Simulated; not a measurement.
# Cr(100) / 5.25 Å vacuum / Cr(100) under bias, part 2 of 2

How far does the current of Cr(100) / 5.25 Å vacuum / Cr(100) stay linear?

unnamed code; plane-wave DFT, PBE, PAW files; density and current solved under bias between two reservoirs (Landauer), atoms on ideal sites; PAW set soft_1.

So far: The starting structure; The bias sweep.

## (2) The bias sweep (continued)

Electrostatic potential energy in the ca plane at fractional y = 0.000, with atoms of Cr within 0.2 Å of it. With pseudopotentials it is smooth inside the atoms' cores, unlike the true potential.

Ten even steps from '0' (-21 eV) to '9' (17 eV), each cell a mean:
```
03887101038861010488600104886001058999999999
26898510268984102789841037898410378999999999
78998866789988667899886678998866789999999999
99999988999999889999998899999988899999999999
88999888889998888999988888999888899999999999
57898643579986335899863358998633589999999999
05897200058972000589720015897100068999999999
02786012038860120388501204885012048999999999
```
Columns run along c (16.0 Å, from fractional 0.72 to 0.97 of the cell; values clipped at the 3rd and 97th percentile), rows up along a (2.9 Å). Atoms in or near the plane, at fractional coordinates: Cr at (0.76, 0.00), Cr at (0.80, 0.00), Cr at (0.85, 0.00), Cr at (0.89, 0.00).

The biased cycles converged, and the potential of a lead differs from one period to the next by at most 48 meV, within some hundredths of an eV as wanted.

By hand: at 2 V the transmission averages 0.0629 per spin between −V/2 and V/2, so I ≈ G0 T V = 7.748×10⁻⁵ S × 0.0629 × 2 V = 9.8e-6 A, against 9.7e-6 A from the program's sum.

## (3) Differences of the sweep

w

This step: plane-wave DFT, PBE, PAW files; density and current solved under bias between two reservoirs (Landauer), differences of the sweep; PAW set soft_1.

dI/dV by differences against bias:

```
bias (V)  dI/dV by differences (G0 a cell)
   0.150                            0.0991
   0.450                            0.0449
   0.800                            0.0575
   1.250                            0.0645
   1.750                            0.0540
```

## (4) The same junction, with changed settings

A repeat with a changed input, to see how far the result depends on it.

a

This step: plane-wave DFT, PBE, PAW files; density and current solved under bias between two reservoirs (Landauer), atoms on ideal sites; changed: output.current_voltage.de = 0.035; PAW set soft_1.

The input, input.yaml:

```yaml
crystal:
  lattice:
    - [2.8839, 0.0, 0.0]
    - [0.0, 2.8839, 0.0]
    - [0.0, 0.0, 65.3924]
  atoms:
    - { symbol: Cr, position: [0.0, 0.0, 0.1070460787] }
    - { symbol: Cr, position: [0.5, 0.5, 0.1290968064] }
    - { symbol: Cr, position: [0.0, 0.0, 0.151147534] }
    - { symbol: Cr, position: [0.5, 0.5, 0.1731982616] }
    - { symbol: Cr, position: [0.0, 0.0, 0.1952489892] }
    - { symbol: Cr, position: [0.5, 0.5, 0.2172997168] }
    - { symbol: Cr, position: [0.0, 0.0, 0.2393504444] }
    - { symbol: Cr, position: [0.5, 0.5, 0.261401172] }
    - { symbol: Cr, position: [0.0, 0.0, 0.2834518996] }
    - { symbol: Cr, position: [0.5, 0.5, 0.3055026272] }
    - { symbol: Cr, position: [0.0, 0.0, 0.3275533548] }
    - { symbol: Cr, position: [0.5, 0.5, 0.3496040824] }
    - { symbol: Cr, position: [0.0, 0.0, 0.37165481] }
    - { symbol: Cr, position: [0.5, 0.5, 0.3937055376] }
    - { symbol: Cr, position: [0.0, 0.0, 0.4157562653] }
    - { symbol: Cr, position: [0.5, 0.5, 0.4378069929] }
    - { symbol: Cr, position: [0.0, 0.0, 0.4598577205] }
    - { symbol: Cr, position: [0.0, 0.0, 0.5401422795] }
    - { symbol: Cr, position: [0.5, 0.5, 0.5621930071] }
    - { symbol: Cr, position: [0.0, 0.0, 0.5842437347] }
    - { symbol: Cr, position: [0.5, 0.5, 0.6062944624] }
    - { symbol: Cr, position: [0.0, 0.0, 0.62834519] }
    - { symbol: Cr, position: [0.5, 0.5, 0.6503959176] }
    - { symbol: Cr, position: [0.0, 0.0, 0.6724466452] }
    - { symbol: Cr, position: [0.5, 0.5, 0.6944973728] }
    - { symbol: Cr, position: [0.0, 0.0, 0.7165481004] }
    - { symbol: Cr, position: [0.5, 0.5, 0.738598828] }
    - { symbol: Cr, position: [0.0, 0.0, 0.7606495556] }
    - { symbol: Cr, position: [0.5, 0.5, 0.7827002832] }
    - { symbol: Cr, position: [0.0, 0.0, 0.8047510108] }
    - { symbol: Cr, position: [0.5, 0.5, 0.8268017384] }
    - { symbol: Cr, position: [0.0, 0.0, 0.848852466] }
    - { symbol: Cr, position: [0.5, 0.5, 0.8709031936] }
    - { symbol: Cr, position: [0.0, 0.0, 0.8929539213] }
kpoints:
  mp_grid: { grid: [7, 7, 1] }
hamiltonian:
  xc: pbe
  pseudopotentials: { kind: paw, paw: { folder: soft_1 } }
scf:
  occupations: { method: fermi_dirac, width: 0.1 }
  max_iter: 80
output:
  current_voltage:
    leads: [[7, 9], [24, 26]]
    bias: [0.3, 0.6, 1.0, 1.5, 2.0]
    kmesh: [20, 20]
    de: 0.035
    electrode_ends: [16, 17]
  write_potential: true
  write_density: true
  volumetric_format: npy
```

Run with:

```console
> dft run input.yaml --threads 8 --pin off --max-ram 15360MiB --backend cpu --events-out ev --progress --plain --runs-dir out
```

Numbers of over 12 decimals in the logs are rounded to 6 here.

What it wrote:

```text
Engine: dft, aarch64-unknown-linux-gnu
Pseudopotentials: kind: paw
Pseudopotential: Cr, paw, valence charge 14, recommended cutoff 420 eV (normal), soft_1/Cr.paw
Functional definition: PBE
  parameter kappa = 0.804
  parameter beta = 0.066725
  exchange = pbe_x(kappa = kappa, mu = beta*pi^2/3)
  correlation = pbe_c(beta = beta)
Crystal: 34 atoms, lattice volume = 543.861 Å³
Basis set: ecut = 420 eV, 10567 PW (Γ)
Bands: 286, of which v1, the nominal top of the filled ones, is band 238 counted from 1 (237 counted from 0)
Symmetry: 16 space group operations
Space group: P4/mmm (ITA 123), of the structure as read, at distance tolerance 8.2e-5 Å
k-points: 10 of 49
Non-local potential: Cr, projectors of the file, l = 0: 3, l = 1: 2, l = 2: 3, l = 3: 1
PAW form: soft (Blöchl's): semilocal exchange-correlation on the pseudo side does not see the compensation charge
PAW one-centre angular grid: Cr, 590 points (default); XC on 64 Gauss nodes
Initial density: superposition of atomic densities (neutral atoms: chi_scale 0, normalization atom)
Initial wavefunctions: pseudopotential atomic-orbital guess
Functional: x = pbe(κ = 0.804, μ = 0.219515), c = pbe(β = 0.066725)
SCF iter   1: F=—  HF=-114900.499375 eV  |F-HF|=—  |Δ(HF+E_count)|=         —  Δρ=2.28e-1  dr2=1.10e3  ethr=3.10e-3  ⟨swp⟩=8.1  Hψ=11856  notcnv=0
preconditioner: auto → LDOS  [metal: Δε(μ)=0.015 eV  Ē_g=4.260 eV  σ=0.100 eV  W_gap=0.04  n_scr=186 (ndim 8)  ℏωp=22.7 eV  f_vac=0.212  D(μ)=29.15/eV (n_scr^D=288)  β→1.0]
SCF iter   2: F=—  HF=-115035.249240 eV  |F-HF|=—  |Δ(HF+E_count)|=    1.35e2  Δρ=4.62e-1  dr2=3.13e3  ethr=3.10e-3  ⟨swp⟩=13.1  Hψ=17851  notcnv=0  defer=4  recentre
SCF iter   3: F=—  HF=-114840.145186 eV  |F-HF|=—  |Δ(HF+E_count)|=    1.95e2  Δρ=9.33e-2  dr2=2.37e2  ethr=3.10e-3  ⟨swp⟩=6.5  Hψ=10726  notcnv=0  defer=1
SCF iter   4: F=—  HF=-114835.960844 eV  |F-HF|=—  |Δ(HF+E_count)|=    4.18e0  Δρ=3.48e-2  dr2=1.16e1  ethr=3.10e-3  ⟨swp⟩=8.7  Hψ=8839  notcnv=0  defer=6
SCF iter   5: F=—  HF=-114835.090142 eV  |F-HF|=—  |Δ(HF+E_count)|=   8.71e-1  Δρ=1.40e-2  dr2=1.26e1  ethr=2.44e-3  ⟨swp⟩=4.7  Hψ=5618  notcnv=0  defer=4
SCF iter   6: F=—  HF=-114835.138464 eV  |F-HF|=—  |Δ(HF+E_count)|=   4.83e-2  Δρ=1.50e-2  dr2=4.25e0  ethr=2.44e-3  ⟨swp⟩=4.8  Hψ=4799  notcnv=0  defer=1
SCF iter   7: F=—  HF=-114835.032952 eV  |F-HF|=—  |Δ(HF+E_count)|=   1.06e-1  Δρ=5.16e-3  dr2=1.77e0  ethr=8.92e-4  ⟨swp⟩=5.4  Hψ=5039  notcnv=0  defer=7
SCF iter   8: F=—  HF=-114835.034552 eV  |F-HF|=—  |Δ(HF+E_count)|=   1.60e-3  Δρ=2.81e-3  dr2=4.25e-1  ethr=3.73e-4  ⟨swp⟩=2.4  Hψ=3656  notcnv=0
SCF iter   9: F=—  HF=-114835.036293 eV  |F-HF|=—  |Δ(HF+E_count)|=   1.74e-3  Δρ=1.23e-3  dr2=2.76e-2  ethr=8.93e-5  ⟨swp⟩=2.1  Hψ=3465  notcnv=0  defer=1
SCF iter  10: F=—  HF=-114835.039967 eV  |F-HF|=—  |Δ(HF+E_count)|=   3.67e-3  Δρ=1.39e-3  dr2=4.90e-2  ethr=5.80e-6  ⟨swp⟩=2.5  Hψ=3941  notcnv=0  defer=2
SCF iter  11: F=—  HF=-114835.040043 eV  |F-HF|=—  |Δ(HF+E_count)|=   7.58e-5  Δρ=6.70e-4  dr2=2.08e-2  ethr=5.80e-6  ⟨swp⟩=1.6  Hψ=3235  notcnv=0
SCF iter  12: F=—  HF=-114835.040093 eV  |F-HF|=—  |Δ(HF+E_count)|=   5.08e-5  Δρ=2.67e-4  dr2=7.56e-4  ethr=4.37e-6  ⟨swp⟩=1.7  Hψ=3056  notcnv=0
SCF iter  13: F=—  HF=-114835.040055 eV  |F-HF|=—  |Δ(HF+E_count)|=   3.85e-5  Δρ=1.02e-4  dr2=7.74e-5  ethr=1.59e-7  ⟨swp⟩=2.8  Hψ=4232  notcnv=0
SCF iter  14: F=—  HF=-114835.039633 eV  |F-HF|=—  |Δ(HF+E_count)|=   4.22e-4  Δρ=2.84e-5  dr2=1.70e-5  ethr=1.63e-8  ⟨swp⟩=3.2  Hψ=4574  notcnv=0
SCF iter  15: F=—  HF=-114835.039633 eV  |F-HF|=—  |Δ(HF+E_count)|=   3.10e-7  Δρ=1.49e-5  dr2=6.33e-6  ethr=3.57e-9  ⟨swp⟩=2.4  Hψ=4115  notcnv=0
SCF iter  16: F=—  HF=-114835.039634 eV  |F-HF|=—  |Δ(HF+E_count)|=   1.39e-7  Δρ=9.24e-6  dr2=1.34e-6  ethr=1.33e-9  ⟨swp⟩=2.2  Hψ=3838  notcnv=0
SCF iter  17: F=—  HF=-114835.039634 eV  |F-HF|=—  |Δ(HF+E_count)|=   2.00e-8  Δρ=4.98e-6  dr2=7.22e-7  ethr=2.81e-10  ⟨swp⟩=3.2  Hψ=4270  notcnv=0
SCF iter  18: F=—  HF=-114835.039634 eV  |F-HF|=—  |Δ(HF+E_count)|=   4.66e-9  Δρ=1.80e-6  dr2=1.31e-7  ethr=1.52e-10  ⟨swp⟩=1.9  Hψ=3436  notcnv=0
SCF iter  19: F=-114835.039634 eV  HF=-114835.039634 eV  |F-HF|=2.84e-8  |Δ(HF+E_count)|=   1.18e-8  Δρ=1.27e-6  dr2=3.27e-8  ethr=2.10e-11  ⟨swp⟩=12.6  Hψ=8066  notcnv=0
SCF 1 converged in 19 iterations: F = -114835.039634 eV  dr2 = 3.27e-8
[...]
bias +0 V, iteration  1: dr2 7.11e-3 eV, mean Fermi level 13.0093 eV
bias +0 V, iteration  2: dr2 3.94e-3 eV, mean Fermi level 13.0127 eV
bias +0 V, iteration  3: dr2 9.82e-4 eV, mean Fermi level 13.0104 eV
bias +0 V, iteration  4: dr2 2.23e-4 eV, mean Fermi level 13.0108 eV
bias +0 V, iteration  5: dr2 7.85e-6 eV, mean Fermi level 13.0112 eV
bias +0 V, iteration  6: dr2 5.33e-7 eV, mean Fermi level 13.0113 eV
bias +0 V, iteration  7: dr2 2.33e-7 eV, mean Fermi level 13.0113 eV
bias +0 V, iteration  8: dr2 3.80e-8 eV, mean Fermi level 13.0114 eV
[...]
bias +1.5 V, iteration  8: dr2 2.77e-4 eV, mean Fermi level 13.0196 eV
bias +1.5 V, iteration  9: dr2 1.17e-4 eV, mean Fermi level 13.0196 eV
bias +1.5 V, iteration 10: dr2 9.29e-6 eV, mean Fermi level 13.0196 eV
bias +1.5 V, iteration 11: dr2 3.99e-6 eV, mean Fermi level 13.0196 eV
```

Elapsed: 20 min, on 8 threads of Arm Neoverse V2, shared host; peak memory 9.7 GiB.

The run was cut off at the time limit after its SCF loop had closed; no result of it is taken.

## (5) Results

```
conductance at 0 V       : 1.1e14 S/m²
current density at 0.3 V : 2.77e13 A/m²
current density at 0.6 V : 4.03e13 A/m²
current density at 1 V   : 6.17e13 A/m²
current density at 1.5 V : 9.18e13 A/m²
current density at 2 V   : 1.17e14 A/m²
voltage drop at 2 V      : 1.90 V
```

The junction passes 1.2e14 A/m² at 2 V and has a conductance of 1.1e14 S/m² at 0 V. With 0.12 G0 per surface cell the junction lies between tunnelling and contact. 94.8 % of the bias falls between the cuts in the two leads at 2 V, the rest at the reservoirs. I/V changes by a factor of 0.63 from 0.3 to 2 V: the curve is sublinear. I/V reads 1, 0.73, 0.67, 0.66 and 0.63 of its value at 0.3 V along the sweep, and the conductance at 0 V is 1.2 of it. At such a bias the atoms are still frozen at their places and the functional is that of the ground state; both are approximations. On every other k-point the current differs by up to 11 % (at 1 V), so the mesh isn't converged. The runs have no spin polarisation, although Cr can order magnetically, which would change the channels.

[Logs are printed without paths, hosts, clocks, repeated set-up lines and the standing remarks that a program may print on its own settings, such as how far it seeks lower states.]

[Hosts, paths, dates, database ids (printed as entryN), source tags and the programs' standing remarks are cut or masked in the printed files.]
